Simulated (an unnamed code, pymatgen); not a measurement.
**Powder indexing, worked**

Radiation: neutrons of λ = 1.494 Å. One phase. Its formula is LuScAl5. Its calculated density is 4.28 g/cm³.

The pattern is calculated, not measured: kinematic powder neutron diffraction, constant wavelength, bound coherent scattering lengths of natural elements, Lorentz factor 1/(sin² θ cos θ), nuclear scattering alone (pymatgen; isotropic B of 0.38 Å² (Lu), 0.74 Å² (Sc) and 0.64 Å² (Al)). Listed are lines of intensity 1 or more between 5° and 75°.

2θ in degrees (relative intensity): 10.476 (1.1), 20.978 (29), 21.040 (4.7), 23.501 (13), 29.838 (4.7), 29.883 (29), 36.797 (100), 38.398 (4.8), 42.704 (38), 42.834 (19), 48.042 (12), 48.072 (3.8), 48.161 (12), 49.313 (5.8), 52.992 (19), 53.076 (3.3), 58.763 (4.1), 58.866 (2.1), 61.982 (19), 62.083 (38), 66.205 (3.3), 66.230 (2.2), 66.302 (13), 67.245 (1.6), 70.295 (1.9), 70.318 (5.9), 70.507 (5.9), 74.305 (56), 74.490 (27)

Find the lattice, the cell and the symmetry.

A cell with tetragonal axes accounts for every line: 1/d² = (h² + k²)/a² + l²/c². Least squares over the listed lines gives 1/a² = 0.059392 and 1/c² = 0.014935 Å⁻².

| 2θ (°) | 1/d² obs | hkl | 1/d² calc |
| --- | --- | --- | --- |
| 10.476 | 0.01494 | 001 | 0.01493 |
| 20.978 | 0.05939 | 100 | 0.05939 |
| 21.040 | 0.05974 | 002 | 0.05974 |
| 23.501 | 0.07432 | 101 | 0.07433 |
| 29.838 | 0.11878 | 110 | 0.11878 |
| 29.883 | 0.11913 | 102 | 0.11913 |
| 36.797 | 0.17853 | 112 | 0.17852 |
| 38.398 | 0.19380 | 103 | 0.19380 |
| 42.704 | 0.23757 | 200 | 0.23757 |
| 42.834 | 0.23895 | 004 | 0.23895 |
| 48.042 | 0.29696 | 210 | 0.29696 |
| 48.072 | 0.29731 | 202 | 0.29730 |
| 48.161 | 0.29835 | 104 | 0.29835 |
| 49.313 | 0.31189 | 211 | 0.31189 |

(The table shows the first 14 lines; the rest index alike.) Cell: a = 4.1033 Å, c = 8.1828 Å; volume 137.8 Å³.

In the true structure no condition holds for general hkl: the lattice is primitive. The space group sets no further condition on zones or rows. Absences alone leave P4, P-4, P4/m, P422, P4mm, P-42m, P-4m2 and P4/mmm; intensities must choose among them.

Z = ρV/(1.6605 M) = 4.28 × 137.8/(1.6605 × 354.83) = 1.00, so Z = 1.

The structure behind the pattern is LuScAl₅ in P4/mmm (no. 123):

| site | atom | x | y | z |
| --- | --- | --- | --- | --- |
| 1a | Lu | 0 | 0 | 0 |
| 1b | Sc | 0 | 0 | 1/2 |
| 4i | Al | 1/2 | 0 | 0.7430 |
| 1c | Al | 1/2 | 1/2 | 0 |

A made-up structure: cell and coordinates come from a PBEsol relaxation of a made-up starting structure.

Measured cost of the runs behind these results (LuScAl5), all on 4 threads of AMD EPYC 9R14 (Zen 4), shared host:

| program | run | level | atoms | k-mesh | cutoff | wall time |
| --- | --- | --- | --- | --- | --- | --- |
| pymatgen | neutron powder pattern | – | – | – | – | 1.2 s |
| unnamed code | cell relaxation | PBEsol | 7 | 6×6×4 | 420 eV | 20 s |

[A formula made up here can match a known compound.]
